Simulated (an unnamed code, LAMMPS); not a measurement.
# Amorphous poly(phenylene vinylene) with methane (capped chains of 2 units) at 250 K (138 atoms): cheaper and dearer calculations compared, part 3 of 4

One fixed geometry of amorphous poly(phenylene vinylene) with methane (capped chains of 2 units) at 250 K (138 atoms) is solved on a ladder of settings. A setting counts as converged where the r.m.s. difference of forces stays under 1 % of the r.m.s. force.

unnamed code; Kohn-Sham DFT, PBE+D3(BJ), PAW (set soft_2), plane waves.

The cell: 60 C and 78 H. The network of contacts between molecules at the start is that of the classical potential that made the cell. The density was typed from a rule of thumb and may lie off the real one at this temperature. Only the Γ point is sampled in the main run, in a cell whose shortest periodic width is 11 Å.

So far. Step 7 (K-mesh 2×2×2): Forces differ from the reference by 2.6 meV/Å r.m.s., 0.31 % of their size, within a tolerance of 1 %. It took 2.7 min and 9 cycles; the reference's time can't be set against it, since the two runs asked for unlike analyses. Step 8 (Support functions medium): Forces differ from the reference by 5.0 meV/Å r.m.s., 0.59 % of their size, within a tolerance of 1 %; the energy by -3.3 meV/atom and the pressure by -0.033 GPa.

### 9. Charge +1 (smearing 0.025 eV, spin polarised)

One electron is taken out with the atoms held, which probes the frontier levels; spin is allowed. Besides, the occupations change to fermi-dirac smearing of 0.025 eV.

This step: Kohn-Sham DFT, PBE+D3(BJ), PAW (set soft_2), plane waves (unnamed code).

File input.yaml:

```yaml
crystal:
  lattice:
    - [11.29937, 0.0, 0.0]
    - [0.0, 11.29937, 0.0]
    - [0.0, 0.0, 11.29937]
  atoms:
    [... the 138 atom lines of step 3 ...]
total_charge: 1
kpoints:
  mp_grid: { grid: [1, 1, 1] }
hamiltonian:
  xc: pbe
  dispersion: d3bj
scf:
  occupations: { method: fermi_dirac, width: 0.025 }
  lower_state_search: "off"
output:
  forces: true
  stress: true
  populations: intrinsic
  dos:
    method: { smearing: { sigma: 0.15 } }
    de: 0.1
    projected: { site_lists: { C: [C], H: [H] } }
  eigenvalues: true
  write_density: true
  write_potential: true
  volumetric_format: npy
magnetization:
  spin_polarized: true
```

Run with:

```bash
dft run input.yaml --threads 4 --pin off --max-ram 8192MiB --backend cpu --events-out ev --progress --plain --runs-dir out
```

Numbers of over 12 decimals in the logs are rounded to 6 here.

Output:

```text
[...]
Crystal: 138 atoms, lattice volume = 1442.656 Å³
Basis set: ecut = 420 eV, 28257 PW (Γ), exchange–correlation on 160×160×160 points (8 copies of the dense FFT grid, shifted against one another)
Bands: 297, of which v1, the nominal top of the filled ones, is band 159 counted from 1 (158 counted from 0)
Symmetry: 1 space group operations
[...]
k-points: 1
[...]
SCF iter   1: F=—  HF=-16389.985886 eV  |F-HF|=—  |Δ(HF+E_count)|=         —  Δρ=5.94e-2 (↑5.94e-2 ↓5.94e-2)  dr2=2.26e2  dr2_m=0.00e0  M=0.000 μB ∫|m|=0.000 μB  β_m=0.30  ethr=3.10e-3  ⟨swp⟩=5.0  Hψ=1205  notcnv=0  defer=118
[...]
spin=Collinear: Resta preconditioning applied to the charge; magnetization (m = ρ↑ − ρ↓) channel mixes plain (no charge-response kernel on spin).
SCF iter   2: F=—  HF=-16337.394155 eV  |F-HF|=—  |Δ(HF+E_count)|=    5.26e1  Δρ=3.73e-2 (↑3.73e-2 ↓3.73e-2)  dr2=8.14e1  dr2_m=0.00e0  M=0.000 μB ∫|m|=0.000 μB  β_m=0.51  ethr=3.10e-3  ⟨swp⟩=2.0  Hψ=505  notcnv=0  defer=134
SCF iter   3: F=—  HF=-16310.495006 eV  |F-HF|=—  |Δ(HF+E_count)|=    2.69e1  Δρ=9.72e-3 (↑9.72e-3 ↓9.72e-3)  dr2=8.61e0  dr2_m=0.00e0  M=0.000 μB ∫|m|=0.000 μB  β_m=0.51  ethr=3.10e-3  ⟨swp⟩=4.0  Hψ=750  notcnv=0  defer=132
[...]
SCF iter  22: F=-16308.194523 eV  HF=-16308.194523 eV  |F-HF|=0.00e0  |Δ(HF+E_count)|=   4.15e-9  Δρ=2.41e-7 (↑2.41e-7 ↓2.39e-7)  dr2=9.73e-10  dr2_m=6.63e-10  M=0.821 μB ∫|m|=0.927 μB  β_m=0.67  ethr=6.70e-12  ⟨swp⟩=5.0  Hψ=2434  notcnv=0
SCF iter  23: F=-16308.194523 eV  HF=-16308.194523 eV  |F-HF|=1.95e-10  |Δ(HF+E_count)|=   1.14e-9  Δρ=1.61e-7 (↑9.80e-8 ↓1.61e-7)  dr2=4.92e-10  dr2_m=1.78e-10  M=0.821 μB ∫|m|=0.927 μB  ethr=1.00e-12  ⟨swp⟩=4.5  Hψ=2252  notcnv=0
SCF 1 converged in 23 iterations: F = -16308.194523 eV  dr2 = 4.92e-10
[...]
SCF converged after 23 iterations
Magnetization: 0.8213 μB (158.9106 up, 158.0894 down)
Absolute magnetization: 0.9270 μB (∫|ρ↑−ρ↓|, with the PAW one-centre terms)
[...]
Per-site moments (μB) at R_I (Å): [(0.000210298, 0.447583), (0.010544, 0.560464), (-0.000640073, 0.440127), (0.00387193, 0.434724), (0.00568802, 0.567518), [...]
Free energy (F): -16308.194523 eV
[...]
Internal energy: -16308.168475 eV  (E = F + TS)
E sigma→0 (E₀):  -16308.181499 eV
Entropy (-TS):   -0.026048 eV (-0.189 meV/atom)
Fermi energy:    -0.301784 eV
[...]
Σ components = -16308.194523   (vs F -16308.194523, Δ=0.00e0)
--- Forces (eV/Å), atoms counted from 1 ---
  atom   1  C      0.13716383    -0.76301928     0.05604300
  atom   2  C     -0.71527151    -2.09355400     0.52032529
  atom   3  C      0.03131199     1.20714196     0.85381640
  atom   4  C     -0.04511570    -1.73045618     0.39932168
[...]
atom 138  H      0.03555682    -0.37052524     0.02518613
  max |Σ_I F_I| component: 4.18e-6 eV/Å
--- Stress (GPa, compression-positive) ---
        3.702087      -0.255102      -1.457965
       -0.255104       3.891227       1.616509
       -1.457968       1.616509       1.894523
  P = ⅓ Tr σ = 3.1626 GPa (31.626 kbar)
--- Band table (eV) ---
[...]
--- intrinsic populations: 138 sites ---
  site symbol       q [e]    m [muB]
     0      C      4.5169     0.0005
     1      C      3.9551     0.0323
     2      C      4.1774    -0.0034
[...]
137      H      0.8208    -0.0000
  spilling = 0.000000 (of n_electrons = 317.000000)
```

Wall time 59 s (4 threads of Arm Neoverse V1, shared host); peak memory 2.5 GiB; 3.9 min of CPU time.

The program notes that spin was on with no starting moments.

Keys that differ from the reference: magnetization.spin_polarized = true, scf.lower_state_search = "off", scf.occupations.method = "fermi_dirac", scf.occupations.width = 0.025 and total_charge = 1.

Forces differ from the reference by 113 meV/Å r.m.s., 13 % of their size. It took 59 s and 23 cycles; the reference's time can't be set against it, since the two runs asked for unlike analyses. The charged cell sits on a uniform background, and 4 levels, counted over both spins, are partly filled, with a moment of 0.82 μB; smearing, self-interaction or a start without moments can each leave the charge so.

Numbers from this run:

* free energy: -16308.1945 eV
* free energy per atom: -118.1753 eV/atom
* SCF cycles: 23
* pressure: 3.163 GPa
* r.m.s. force component: 0.8667 eV/Å
* longest force: 5.112 eV/Å
* Fermi energy: -0.3018 eV
* levels partly filled by over 2 per cent: 4
* total moment: 0.8213 μB
* absolute moment: 0.927 μB

Length of the force by element and coordination:

| element | coordination | atoms | mean length of the force (eV/Å) | spread | least | most |
| --- | --- | --- | --- | --- | --- | --- |
| C | all | 60 | 1.80 | 0.930 | 0.387 | 5.11 |
| C | 3 | 48 | 1.84 | 1.01 | 0.387 | 5.11 |
| C | 4 | 12 | 1.63 | 0.503 | 0.777 | 2.22 |
| H | all | 78 | 0.800 | 0.439 | 0.108 | 2.08 |

Intrinsic-atomic-orbital charges by element and coordination:

| element | coordination | atoms | mean charge (e) | spread | least | most |
| --- | --- | --- | --- | --- | --- | --- |
| C | all | 60 | -0.218 | 0.220 | -0.736 | 0.0576 |
| C | 3 | 48 | -0.117 | 0.0826 | -0.193 | 0.0576 |
| C | 4 | 12 | -0.623 | 0.102 | -0.736 | -0.510 |
| H | all | 78 | 0.180 | 0.0101 | 0.160 | 0.205 |

States in the cell by windows of 1 eV, zero at the Fermi level; the larger projections on atomic orbitals stand beside the total:

| from (eV) | to (eV) | total up | total down | C p | H s | C s |
| --- | --- | --- | --- | --- | --- | --- |
| -14 | -13 | 9.5 | 9.6 | 5.2 | 2.4 | 11.2 |
| -13 | -12 | 4.0 | 4.0 | 1.8 | 2.2 | 3.9 |
| -12 | -11 | 8.1 | 8.1 | 2.5 | 5.3 | 8.1 |
| -11 | -10 | 6.6 | 6.4 | 6.7 | 1.9 | 4.1 |
| -10 | -9 | 5.5 | 5.7 | 6.0 | 1.7 | 3.3 |
| -9 | -8 | 5.9 | 6.0 | 6.4 | 2.7 | 2.6 |
| -8 | -7 | 6.0 | 6.0 | 8.8 | 2.1 | 0.7 |
| -7 | -6 | 9.9 | 9.8 | 14.4 | 3.3 | 1.6 |
| -6 | -5 | 18.2 | 18.1 | 25.8 | 8.5 | 1.3 |
| -5 | -4 | 26.1 | 26.1 | 36.3 | 14.7 | 0.6 |
| -4 | -3 | 22.3 | 22.2 | 32.0 | 11.9 | 0.3 |
| -3 | -2 | 7.7 | 7.9 | 12.7 | 2.7 | 0.1 |
| -2 | -1 | 8.3 | 8.1 | 15.9 | 0.4 | 0.1 |
| -1 | 0 | 6.0 | 5.8 | 11.3 | 0.4 | 0.0 |
| 0 | 1 | 0.4 | 1.0 | 1.4 | 0.0 | 0.0 |
| 1 | 2 | 0.0 | 0.0 | 0.0 | 0.0 | 0.0 |
| 2 | 3 | 2.7 | 2.5 | 4.9 | 0.2 | 0.0 |
| 3 | 4 | 8.7 | 8.6 | 15.6 | 0.5 | 0.2 |
| 4 | 5 | 5.7 | 5.7 | 6.6 | 2.2 | 0.9 |

Between -18 and -14 eV lie 29 more states.

The levels nearest the highest filled one (over half full), pooled over k-points and spins:

| level less the highest filled one (eV) | occupation |
| --- | --- |
| -0.658 | 1 |
| -0.141 | 1 |
| -0.0526 | 0.99 |
| -0.0328 | 0.978 |
| -0.0173 | 0.959 |
| 0 | 0.921 |
| 0.104 | 0.153 |
| 2.46 | 0 |
| 2.58 | 0 |
| 2.93 | 0 |
| 2.98 | 0 |
| 2.98 | 0 |

Spin density in the bc plane at fractional x = 0.148, with atoms of C and H within 0.2 Å of it.

Ten even steps from '_' (-0.30 × 1e-2 e/Å³) to '@' (1.75 × 1e-2 e/Å³), each cell a mean:
```
............::::................................................
::..............................................................
::::::::........................................................
......::::......................................................
................................................................
................................................................
................................................................
................................................................
................................................................
................................................................
................................................................
................................................................
......................................................::::......
........................................::::::........----::....
......................................::==++==--..__..----::....
......................................::**@@##==..____..........
........................................::==::..______..........
......................................____..::......__..........
....................................::......::..................
..................................::::::........................
................................................................
........::::::..................................................
........::----::................................................
........::====--::..............................................
```
Columns run along b (11.3 Å), rows up along c (11.3 Å). Atoms in or near the plane, at fractional coordinates: C at (0.10, 0.92), H at (0.13, 0.83), H at (0.01, 0.92), C at (0.40, 0.53), C at (0.59, 0.64), C at (0.81, 0.71), H at (0.25, 0.42), C at (0.58, 0.25), C at (0.79, 0.31), H at (0.51, 0.91).

Electrostatic potential energy in the bc plane at fractional x = 0.148, with atoms of C and H within 0.2 Å of it. With pseudopotentials it is smooth inside the atoms' cores, unlike the true potential.

Ten even steps from '0' (-44 eV) to '9' (5 eV), each cell a mean:
```
88645789999999999999999999999999
14100689999999973699999999999996
56412799999999985799999999999998
99852699999999999999999999999999
99974799999999999999999999879999
99999999999999999999999985468999
99999999999999999988887840028999
99999999999999888732455751037999
99999999999998535400167888765899
99999999999876313643689999988999
99999999888610267899999999999999
99999999634400289999999999999999
99999998645765799999999999999999
99999995278999999999999999988899
89999997589999999999999987776776
89999999999999999999877720267776
99999999999999999756655600068999
99999999999999998200578864589999
99999999999999998301689999999999
99999999999999999877899999999999
99999999999999999999999999999999
99999999999999999999999999999999
99999999999999999999999999999999
99988889999999999999999999999999
```
Columns run along b (11.3 Å; values clipped at the 3rd and 97th percentile), rows up along c (11.3 Å). Atoms in or near the plane, at fractional coordinates: C at (0.10, 0.92), H at (0.13, 0.83), H at (0.01, 0.92), C at (0.40, 0.53), C at (0.59, 0.64), C at (0.81, 0.71), H at (0.25, 0.42), C at (0.58, 0.25), C at (0.79, 0.31), H at (0.51, 0.91).

### 10. Cutoff 250 eV

A lower cutoff means fewer plane waves; the question is what that does to the forces. It goes from 420 to 250 eV.

input.yaml, the sections that differ from step 9:

```yaml
scf:
  occupations: { method: fixed }
output:
  forces: true
  stress: true
  populations: true
  dos:
    method: { smearing: { sigma: 0.08 } }
    de: 0.1
    projected: { site_lists: { C: [C], H: [H] } }
  eigenvalues: true
basis:
  ecutwfc: "250 eV"
# crystal, kpoints, hamiltonian: as in step 9
# total_charge: removed
# magnetization: removed
```

Output:

```text
Warning: basis.ecutwfc = 250 eV is below the records' recommended 420 eV, and the density's cutoff is lower with it unless basis.ecutrho_ratio is high enough to keep the records' density cutoff: compare with a run at a higher cutoff
[...]
Crystal: 138 atoms, lattice volume = 1442.656 Å³
Basis set: ecut = 250 eV, 13037 PW (Γ), exchange–correlation on 120×120×120 points (8 copies of the dense FFT grid, shifted against one another)
Bands: 297, of which v1, the nominal top of the filled ones, is band 159 counted from 1 (158 counted from 0)
Symmetry: 1 space group operations
[...]
k-points: 1
[...]
SCF iter   1: F=—  HF=-16270.932922 eV  |F-HF|=—  |Δ(HF+E_count)|=         —  Δρ=1.72e-2  dr2=1.24e0  ethr=1.77e-3  ⟨swp⟩=4.0  Hψ=1013  notcnv=0  defer=135
[...]
SCF iter   9: F=-16271.224884 eV  HF=-16271.224884 eV  |F-HF|=7.43e-9  |Δ(HF+E_count)|=   1.50e-7  Δρ=1.61e-6  dr2=5.13e-8  ethr=3.14e-11  ⟨swp⟩=17.0  Hψ=2336  notcnv=0
SCF 1 converged in 9 iterations: F = -16271.224884 eV  dr2 = 5.13e-8
[...]
SCF converged after 9 iterations
Free energy (F): -16271.224884 eV
[...]
Internal energy: -16271.224884 eV  (E = F + TS)
E sigma→0 (E₀):  -16271.224884 eV
Fermi energy:    0.040740 eV
[...]
--- Forces (eV/Å), atoms counted from 1 ---
  atom   1  C      0.54186618    -0.96733560    -0.26149731
  atom   2  C     -0.74032412    -2.16565439     0.56585212
  atom   3  C      0.21610661     1.31292714     0.27433832
  atom   4  C     -0.30103400    -1.17692692     0.47025510
  atom   5  C     -1.17389304     2.22129263     0.54277763
  atom   6  C     -0.21587680    -0.56126357     0.63918406
  atom   7  C      1.50874369    -1.51918105    -1.53835217
  atom   8  C      1.71792622     0.45814387    -1.15406108
  atom   9  C     -0.14326768    -0.74570271    -0.50276860
  atom  10  C      2.49495505     0.11166620     0.19819077
  atom  11  C     -5.03878098    -1.08645652    -0.29770117
  atom  12  C     -0.54862117    -0.78646494     0.05890735
  atom  13  C     -1.95608095     0.36706958     1.46188614
  atom  14  C      3.33569898     1.32031815     0.38125544
[...]
atom 137  H     -0.50887106    -0.91709908    -1.19747287
  atom 138  H     -0.02879957    -0.21597411     0.02175479
  max |Σ_I F_I| component: 6.38e-5 eV/Å
--- Stress (GPa, compression-positive) ---
        5.827227      -0.076333      -1.300676
       -0.076335       6.665869       2.989437
       -1.300678       2.989437       3.853167
  P = ⅓ Tr σ = 5.4488 GPa (54.488 kbar)
--- Band table (eV) ---
[...]
--- Löwdin populations: 138 sites ---
  site symbol       q [e]
     0      C      4.4556
     1      C      3.9345
     2      C      4.1361
[...]
137      H      0.8094
  spilling = 0.012894 (of n_electrons = 318.000000)
```

It took 10 s on 4 threads; peak memory 0.83 GiB; 37 s of CPU time.

The program notes that the cutoff lies under the one recommended for these potentials.

Forces differ from the reference by 184 meV/Å r.m.s., 22 % of their size, far over a tolerance of 1 %; the energy by +269 meV/atom, the pressure by +2.5 GPa and the gap by +0.012 eV. The setting is coarser than the default on purpose.

### 11. Functional r2SCAN+D3(BJ) (500 eV)

The meta-GGA r2SCAN uses the kinetic energy density as well as the density and its gradient. Besides, the parameters of the dispersion term change with the functional and the cutoff goes from 420 to 500 eV.

This step: Kohn-Sham DFT, r2SCAN+D3(BJ), PAW (set soft_2), plane waves (unnamed code).

input.yaml, the sections that differ from step 10:

```yaml
hamiltonian:
  xc: r2scan
  dispersion: d3bj
output:
  forces: true
  stress: true
  populations: intrinsic
  dos:
    method: { smearing: { sigma: 0.1 } }
    de: 0.1
    projected: { site_lists: { C: [C], H: [H] } }
  eigenvalues: true
# crystal, kpoints, scf: as in step 10
# basis: removed
```

Output:

```text
Warning: the engine holds no damping parameters fitted to this dispersion correction and functional, so the run takes those fitted to r2scan beside the three-body term, which d3bj leaves out (hamiltonian.dispersion, under Limitations)
[...]
Crystal: 138 atoms, lattice volume = 1442.656 Å³
Basis set: ecut = 500 eV, 36449 PW (Γ), exchange–correlation on 360×360×360 points (64 copies of the dense FFT grid, shifted against one another)
Bands: 297, of which v1, the nominal top of the filled ones, is band 159 counted from 1 (158 counted from 0)
Symmetry: 1 space group operations
[...]
k-points: 1
[...]
SCF iter   1: F=—  HF=-16354.375403 eV  |F-HF|=—  |Δ(HF+E_count)|=         —  Δρ=5.84e-3  dr2=3.27e-1  dr2_τ=1.34e1  ethr=1.77e-3  ⟨swp⟩=5.0  Hψ=1028  notcnv=0  defer=135
[...]
SCF iter   8: F=—  HF=-16352.852500 eV  |F-HF|=—  |Δ(HF+E_count)|=   5.93e-6  Δρ=6.89e-6  dr2=9.34e-7  dr2_τ=1.17e-7  ethr=2.19e-9  ⟨swp⟩=2.0  Hψ=321  notcnv=0  defer=135
SCF iter   9: F=-16352.852501 eV  HF=-16352.852501 eV  |F-HF|=1.48e-7  |Δ(HF+E_count)|=   1.07e-6  Δρ=1.88e-6  dr2=8.00e-8  dr2_τ=5.95e-9  ethr=3.14e-11  ⟨swp⟩=17.0  Hψ=2702  notcnv=0
SCF 1 converged in 9 iterations: F = -16352.852501 eV  dr2 = 8.00e-8
[...]
SCF converged after 9 iterations
Free energy (F): -16352.852501 eV
[...]
Internal energy: -16352.852501 eV  (E = F + TS)
E sigma→0 (E₀):  -16352.852501 eV
Fermi energy:    -0.141913 eV
[...]
Σ components = -16352.852501   (vs F -16352.852501, Δ=0.00e0)
--- Forces (eV/Å), atoms counted from 1 ---
  atom   1  C      0.28005881    -0.84092176    -0.00718100
  atom   2  C     -0.95172961    -2.01196527     0.64233030
  atom   3  C      0.18103984     1.05498196     0.95857990
  atom   4  C     -0.13318672    -1.87973360     0.55754314
[...]
atom 138  H      0.12641079    -0.60087012     0.02592240
  max |Σ_I F_I| component: 3.99e-5 eV/Å
--- Stress (GPa, compression-positive) ---
        1.556693       0.001683      -1.297768
        0.001683       2.038586       1.591411
       -1.297768       1.591411       0.546695
  P = ⅓ Tr σ = 1.3807 GPa (13.807 kbar)
--- Band table (eV) ---
[...]
--- intrinsic populations: 138 sites ---
  site symbol       q [e]
     0      C      4.5151
     1      C      3.9742
     2      C      4.1864
[...]
137      H      0.8233
  spilling = -0.000000 (of n_electrons = 318.000000)
```

It took 54 s on 4 threads; peak memory 3.9 GiB.

Notices of the run: dispersion damping borrowed.

Forces differ from the reference by 113 meV/Å r.m.s., 13 % of their size; the pressure by -1.6 GPa and the gap by +0.18 eV. It took 54 s and 9 cycles; the reference's time can't be set against it, since the two runs asked for unlike analyses.

(Continued in part 4 of 4.)

[Logs are printed without paths, hosts, clocks, repeated set-up lines and the standing remarks that a program may print on its own settings, such as how far it seeks lower states.]

[Hosts, paths, dates, database ids (printed as entryN), source tags and the programs' standing remarks are cut or masked in the printed files.]
